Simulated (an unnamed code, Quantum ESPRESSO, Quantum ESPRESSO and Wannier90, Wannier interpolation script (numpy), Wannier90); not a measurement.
## free-standing square Fe monolayer, spacing 2.671 A: anomalous Hall and Nernst conductivities from Wannier functions

How large a transverse current does the Berry curvature of free-standing square Fe monolayer, spacing 2.671 A drive, and how does it follow the filling?

Program: Quantum ESPRESSO and Wannier90. Level of theory: PBEsol, plane waves, spinors with spin–orbit coupling; Wannier interpolation. Results are calculated unless marked as measured.

Report form: the programs' logs are mostly left out.

### 1. Set-up

The cell holds 1 atom: 1 Fe. Its edges and angles: a = 2.671 Å, b = 2.671 Å, c = 14.000 Å, α = 90.0°, β = 90.0°, γ = 90.0°. model lattice. Vacuum lies along c.

As a file:

```cif
data_structure
_symmetry_space_group_name_H-M 'P 1'
_symmetry_Int_Tables_number 1
_cell_length_a 2.6710
_cell_length_b 2.6710
_cell_length_c 14.0000
_cell_angle_alpha 90.000
_cell_angle_beta 90.000
_cell_angle_gamma 90.000
_cell_volume 99.88
loop_
_atom_site_label
_atom_site_type_symbol
_atom_site_fract_x
_atom_site_fract_y
_atom_site_fract_z
_atom_site_occupancy
Fe1 Fe 0.00000 0.00000 0.50000 1
```

 

### 2. SCF on spinors

Without spin–orbit coupling the anomalous Hall conductivity of a collinear magnet vanishes, so the run uses two-component states. It also sets the energy scale for the windows of the Wannier step. With the coupling on, the direction of the moments lowers the symmetry and decides which components may be finite.

Starting order: parallel moments, majority spin along (0.00, 0.00, 1.00).

scf.in

```
&control
  calculation = 'scf', prefix = 'w', outdir = './tmp', pseudo_dir = './pseudo'
/
&system
  ibrav = 0, nat = 1, ntyp = 1
  ecutwfc = 77
  occupations = 'smearing', smearing = 'mv', degauss = 0.009996
  nbnd = 29
  noncolin = .true., lspinorb = .true.
  starting_magnetization(1) = 0.262, angle1(1) = 0.0000, angle2(1) = 0.0000
/
&electrons
  conv_thr = 1e-09, mixing_beta = 0.4, mixing_mode = 'TF', electron_maxstep = 100
/
CELL_PARAMETERS angstrom
 2.67100000 0.00000000 0.00000000
 0.00000000 2.67100000 0.00000000
 0.00000000 0.00000000 14.00000000
ATOMIC_SPECIES
 Fe 1.0 Fe.upf
ATOMIC_POSITIONS crystal
 Fe 0.00000000 0.00000000 0.50000000
K_POINTS automatic
 8 8 1 0 0 0
```

Launch:

```sh
> OMP_NUM_THREADS=1 mpirun -n 2 pw.x -nk 2 -in scf.in > scf.out
```

Wall time 1.7 min (2 MPI ranks of Arm Neoverse V2, shared host); 3.3 min of CPU time.

This step gave:

| Property | Result |
| --- | --- |
| Fermi energy | -1.335 eV |
| magnetization | 0, 0, 3.15 μB |
| absolute magnetization | 3.26 μB |

Spin moment in the sphere by atom:

| atom | x (μB) | y (μB) | z (μB) | size |
| --- | --- | --- | --- | --- |
| Fe1 | 0.00 | 0.00 | 3.12 | 3.12 |

The run ends ferromagnetic, in the typed pattern.

### 3. Reference path

A path that lies mostly off the mesh serves as the test of the interpolation.

bands.in

```
&control
  calculation = 'bands', prefix = 'w', outdir = './tmp', pseudo_dir = './pseudo', verbosity = 'low'
/
&system
  ibrav = 0, nat = 1, ntyp = 1
  ecutwfc = 77
  occupations = 'smearing', smearing = 'mv', degauss = 0.009996
  nbnd = 29
  noncolin = .true., lspinorb = .true.
  starting_magnetization(1) = 0.262, angle1(1) = 0.0000, angle2(1) = 0.0000
/
&electrons
  conv_thr = 1e-09, mixing_beta = 0.4, mixing_mode = 'TF', electron_maxstep = 100, diago_full_acc = .true.
/
CELL_PARAMETERS angstrom
 2.67100000 0.00000000 0.00000000
 0.00000000 2.67100000 0.00000000
 0.00000000 0.00000000 14.00000000
ATOMIC_SPECIES
 Fe 1.0 Fe.upf
ATOMIC_POSITIONS crystal
 Fe 0.00000000 0.00000000 0.50000000
K_POINTS crystal_b
4
 0.00000000 0.00000000 0.00000000 10
 0.00000000 0.50000000 0.00000000 10
 0.50000000 0.50000000 0.00000000 10
 0.00000000 0.00000000 0.00000000 10
```

Launch:

```sh
> OMP_NUM_THREADS=1 mpirun -n 2 pw.x -nk 2 -in bands.in > bands.out
```

Run time: 62 s. Hardware: 2 MPI ranks.

### 4. States on the Wannier mesh

This interface needs every point of a uniform mesh, without symmetry, and many empty states for the outer window.

nscf.in

```
&control
  calculation = 'nscf', prefix = 'w', outdir = './tmp', pseudo_dir = './pseudo', verbosity = 'low'
/
&system
  ibrav = 0, nat = 1, ntyp = 1
  ecutwfc = 77
  occupations = 'smearing', smearing = 'mv', degauss = 0.009996
  nbnd = 89
  noncolin = .true., lspinorb = .true.
  starting_magnetization(1) = 0.262, angle1(1) = 0.0000, angle2(1) = 0.0000
  nosym = .true., noinv = .true.
/
&electrons
  conv_thr = 1e-09, mixing_beta = 0.4, mixing_mode = 'TF', electron_maxstep = 100, diago_full_acc = .true.
/
CELL_PARAMETERS angstrom
 2.67100000 0.00000000 0.00000000
 0.00000000 2.67100000 0.00000000
 0.00000000 0.00000000 14.00000000
ATOMIC_SPECIES
 Fe 1.0 Fe.upf
ATOMIC_POSITIONS crystal
 Fe 0.00000000 0.00000000 0.50000000
K_POINTS crystal
25
 0.0000000000 0.0000000000 0.0000000000 0.04000000
 0.0000000000 0.2000000000 0.0000000000 0.04000000
 0.0000000000 0.4000000000 0.0000000000 0.04000000
 ... (the rest of the uniform mesh)
```

Launch:

```sh
> OMP_NUM_THREADS=1 mpirun -n 2 pw.x -nk 2 -in nscf.in > nscf.out
```

The job ended after 3.7 min (2 MPI ranks; 7.4 min of CPU time).

### 5. The interface to Wannier90

Overlaps between neighbouring points give spreads and the position operator; the spin matrices serve the spin current.

pw2wan.in

```
&inputpp
  outdir = './tmp', prefix = 'w', seedname = 'w'
  write_mmn = .true., write_amn = .true., write_spn = .true., spn_formatted = .true.
/
```

Launch:

```sh
> OMP_NUM_THREADS=1 mpirun -n 2 pw2wannier90.x -in pw2wan.in > pw2wannier90.out
```

Run time: 33 s. Hardware: 2 MPI ranks.

### 6. Subspace and localisation

Wannier90 first disentangles the subspace, then fixes the gauge.

w.win

```
num_wann = 18
num_bands = 81
exclude_bands = 1-8
dis_win_max = 25.87
dis_froz_max = 1.66
dis_num_iter = 200
dis_conv_tol = 1e-7
dis_mix_ratio = 0.8
num_iter = 200
conv_tol = 1e-6
conv_window = 4
num_print_cycles = 50
guiding_centres = true
spinors = true
spn_formatted = true
write_u_matrices = true
begin projections
f=0.000000,0.000000,0.500000:s;p;d
end projections
begin unit_cell_cart
ang
 2.67100000 0.00000000 0.00000000
 0.00000000 2.67100000 0.00000000
 0.00000000 0.00000000 14.00000000
end unit_cell_cart
begin atoms_frac
Fe 0.00000000 0.00000000 0.50000000
end atoms_frac
mp_grid = 5 5 1
begin kpoints
 0.0000000000 0.0000000000 0.0000000000
 0.0000000000 0.2000000000 0.0000000000
 0.0000000000 0.4000000000 0.0000000000
 ... (the rest of the uniform mesh)
end kpoints
```

Launch:

```sh
> OMP_NUM_THREADS=1 mpirun -n 2 wannier90.x w > wannier90.out
```

This step gave:

| Quantity | Value |
| --- | --- |
| gauge-invariant spread | 15.61 Å² |
| diagonal spread | 0.01183 Å² |
| off-diagonal spread | 3.973 Å² |
| total spread | 19.60 Å² |

### 7. Check of the interpolation

Before any sum the model is held against the path.

w.win

```
(the same file with)
geninterp = true
```

Launch:

```sh
> OMP_NUM_THREADS=1 postw90.x w > geninterp.out
```

Wannier model against the run's bands. Electronic bands along the path, in eV, zero at the Fermi level; # counts the bands kept:

| point | #5 | #6 | #7 | #8 | #9 | #10 | #11 | #12 |
| --- | --- | --- | --- | --- | --- | --- | --- | --- |
| Γ | -2.07 | -2.01 | -1.65 | -1.05 | 0.07 | 0.29 | 0.58 | 1.03 |
| halfway | -2.77 | -1.99 | -1.99 | -0.63 | -0.29 | 0.49 | 1.12 | 1.45 |
| X | -1.95 | -1.27 | -0.66 | 0.90 | 1.06 | 1.06 | 1.19 | 1.23 |
| halfway | -2.01 | -0.63 | -0.43 | 0.13 | 0.43 | 1.11 | 2.95 | 3.06 |
| M | -1.21 | -0.87 | -0.14 | -0.09 | 1.30 | 2.14 | 5.49 | 5.61 |
| halfway | -2.48 | -1.99 | -1.44 | -0.15 | -0.03 | 0.49 | 0.77 | 1.06 |
| Γ | -2.07 | -2.01 | -1.65 | -1.05 | 0.07 | 0.29 | 0.58 | 1.03 |

The same for DFT:

| point | #5 | #6 | #7 | #8 | #9 | #10 | #11 | #12 |
| --- | --- | --- | --- | --- | --- | --- | --- | --- |
| Γ | -2.07 | -2.01 | -1.65 | -1.05 | 0.07 | 0.29 | 0.58 | 1.03 |
| X | -1.95 | -1.27 | -0.71 | 0.60 | 0.75 | 0.90 | 1.05 | 1.19 |
| M | -1.26 | -0.86 | -0.15 | -0.09 | 1.30 | 2.15 | 5.08 | 5.20 |
| Γ | -2.07 | -2.01 | -1.65 | -1.05 | 0.07 | 0.29 | 0.58 | 1.03 |

Numbers from this step:

| Property | Result |
| --- | --- |
| miss along the path near the Fermi energy, r.m.s. | 0.0595 eV |
| miss along the path near the Fermi energy, largest | 0.3522 eV |

### 8. Hall conductivity by postw90

postw90 sums the same curvature point by point at zero temperature, here on a coarse mesh as a check of size and sign.

w.win

```
(the same file with)
berry = true
berry_task = ahc
berry_kmesh = 60 60 1
berry_curv_adpt_kmesh = 3
berry_curv_adpt_kmesh_thresh = 200
fermi_energy_min = -2.3355
fermi_energy_max = -0.3355
fermi_energy_step = 0.1
```

Launch:

```sh
> OMP_NUM_THREADS=1 mpirun -n 2 postw90.x w > ahc.out
```

T = 0 K, mesh [60, 60, 1]. Anomalous Hall conductivity, xy against shift of the Fermi energy, zero at the Fermi energy typed for the model:

| shift of the Fermi energy (eV) | anomalous Hall conductivity, xy (e²/h) |
| --- | --- |
| -1.000 | -0.119 |
| -0.900 | -0.136 |
| -0.800 | -0.157 |
| -0.700 | -0.158 |
| -0.600 | -0.091 |
| -0.500 | -0.35 |
| -0.400 | -0.933 |
| -0.300 | -1.92 |
| -0.200 | -0.554 |
| -0.100 | -1.20 |
| 0.000 | -0.406 |
| 0.100 | -0.219 |
| 0.200 | -0.096 |
| 0.300 | -0.074 |
| 0.400 | -0.075 |
| 0.500 | -0.053 |
| 0.600 | -0.07 |
| 0.700 | -0.061 |
| 0.800 | -0.103 |
| 0.900 | -0.832 |
| 1.000 | 0.352 |

The scan is centred on the Fermi energy typed for the model. At zero temperature and on this coarse mesh it is a rough check.

### 9. Interpolation on dense meshes

Now the model is summed over the zone. Several meshes show the convergence; the finer ones use the symmetry of the state to skip equivalent points.

A script takes Wannier90's subspace and gauge as they are, with no iterations of its own, and reads the exact spin matrices. Pairs of states closer than 0.02 eV are damped in the spin and orbital sums (the key broadening serves the optics alone). Meshes are rounded to multiples of the Wannier mesh, and the results are averaged over the point group, which imposes its zeros and equalities. The cell holds 14.0 Å along the normal, vacuum included. Logs give S/cm of that cell; tables and results give the sheet's conductance, and components with a current or field along the normal have no meaning. The axis is that of the majority spin, which the programs print as a positive magnetization.

berry.in

```
seed = w
model = wannier90
reduce_mesh = true
fermi_energy = -1.33553
temperature = 300
threads = 2
electrons = 8
moments = 0.000 -0.000 3.119
meshes = 60 60 1  130 130 1  195 195 1
outer_window = -6.64 25.87
frozen_window = -6.64 1.66
broadening = 0.05
plane = -0.5 -0.5 -0.0  1 0 0  0 1 0
plane_points = 61
node_window = 0.2
node_mesh = 14
```

Launch:

```sh
> python berry.py berry.in
```

Elapsed: 4.6 s, on 2 threads; peak memory 0.13 GiB; 7.6 s of CPU time.

The model misses the run's bands near the Fermi energy by more than 50 meV r.m.s. or 400 meV, so its sums are not taken as properties.

This step gave:

```
least singular value of the projections            : 0.2730
miss along the path near the Fermi energy, r.m.s.  : 0.0595 eV
miss along the path near the Fermi energy, largest : 0.3522 eV
```

### 10. Outcome

```
Hall conductivities : none obtained
```

In words: No Hall value is taken from this chain: the model missed its limits, as told above.

[Logs and program files are shortened in this print: banners, set-up blocks, solver, clock and traceback lines can be left out without a mark of their own.]

[Logs are printed without paths, hosts, clocks, repeated set-up lines and the standing remarks that a program may print on its own settings, such as how far it seeks lower states.]

[Hosts, paths, dates, database ids (printed as entryN), source tags and the programs' standing remarks are cut or masked in the printed files.]

[Where a cell is said to come from a database of computed structures, the database is the Materials Project.]

[Lattice constants of own cells that a recipe calls measured were typed without a cited source.]

[This study's Quantum ESPRESSO runs used version 7.5.]
